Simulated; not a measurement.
## ScAlSe3 (model cell, started as cubic perovskite with Al in the octahedra), mode at Γ of 22.4i cm⁻¹, pattern of space group no. 6: energy from the parent against largest atomic shift, fitted and tested on a withheld row

System: ScAlSe3 (model cell, started as cubic perovskite with Al in the octahedra), mode at Γ of 22.4i cm⁻¹, pattern of space group no. 6, 1 Sc, 1 Al and 3 Se in the cell. Cell as run: a = 3.784, b = 7.018, c = 7.018 Å, angles 123.4, 90.0, 90.0°, 5 atoms. From the study “ScAlSe3 in Amm2, a phase reached by a soft mode: a soft mode frozen in”.

Method: DFT PBE, scalar-relativistic, plane waves, PAW; PAW set soft_1. Settings shared by all rows: cutoff 420 eV. How so shallow a well moves with the k mesh was not tested. Each path keeps the symmetry of its pattern, so a lower phase may lie along a pattern not tried. The starting cell was built on a prototype and not taken from a measurement, so the phase need not exist.

Results; the value marked ? is withheld:

```csv
largest atomic shift (Å),energy from the parent (meV/atom)
0,0.000
0.04,-0.037
0.08,?
0.14,-0.350
0.22,-0.462
0.32,0.543
0.45,6.201
```

What energy from the parent should the row at largest atomic shift = 0.08 Å hold? Fit a suitable law to the other rows.

**Law.** Measured from the parent, where it is zero, the energy is expanded in even powers of the amplitude, as for a mode whose two signs are alike. In symbols, E = c2 u² + c4 u⁴ + c6 u⁶, with energy from the parent in meV/atom.

**Fit.** Least squares on 5 rows gives c2 = -23.5888, c4 = 296.934 and c6 = -144.324.

```csv
largest atomic shift (Å),computed,fit,computed − fit
0.04,-0.037,-0.0370,0.0000
0.14,-0.350,-0.3494,-0.0006
0.22,-0.462,-0.4625,0.0005
0.32,0.543,0.5431,-0.0001
0.45,6.201,6.2010,0.0000
```

The quadratic term is negative, so the parent is unstable along this mode; the fit's minimum lies at u = 0.202 Å, 0.478 meV/atom down.

**Prediction.** At largest atomic shift = 0.08 Å the law predicts -0.1388 meV/atom. The computed value is -0.139 meV/atom, within one unit of its last digit of the prediction. The row lies between fitted rows, so this is an interpolation. The miss is of the size of the rounding of the printed values.

Wall times in the study that this comes from, which may hold more runs than are used here (PBE, ScAlSe3, cutoff 420 eV), all on 4 threads of Arm Neoverse V2, shared host:

| run | atoms | k-mesh | q-mesh | runs | wall time |
| --- | --- | --- | --- | --- | --- |
| SCF | 5 | 4×4×4 to 8×8×8 | – | 32 | 1.1 to 14 s each |
| cell relaxation | 5 | 6×4×4 to 9×9×9 | – | 8 | 5.2 s to 10 min each |
| DFPT phonons | 5 | 6×4×4 to 9×9×9 | various | 5 | 66 s to 5.3 min each |
| SCF | 10 | 8×8×8 | – | 26 | 9.1 to 26 s each |
| cell relaxation | 10 | 6×6×6 to 8×8×8 | – | 6 | 39 s to 6.2 min each |
| DFPT phonons | 10 | 6×6×6 to 8×8×8 | – | 2 | 12 to 34 min each |

[Logs are printed without paths, hosts, clocks, repeated set-up lines and the standing remarks that a program may print on its own settings, such as how far it seeks lower states.]

[Hosts, paths, dates, database ids (printed as entryN), source tags and the programs' standing remarks are cut or masked in the printed files.]
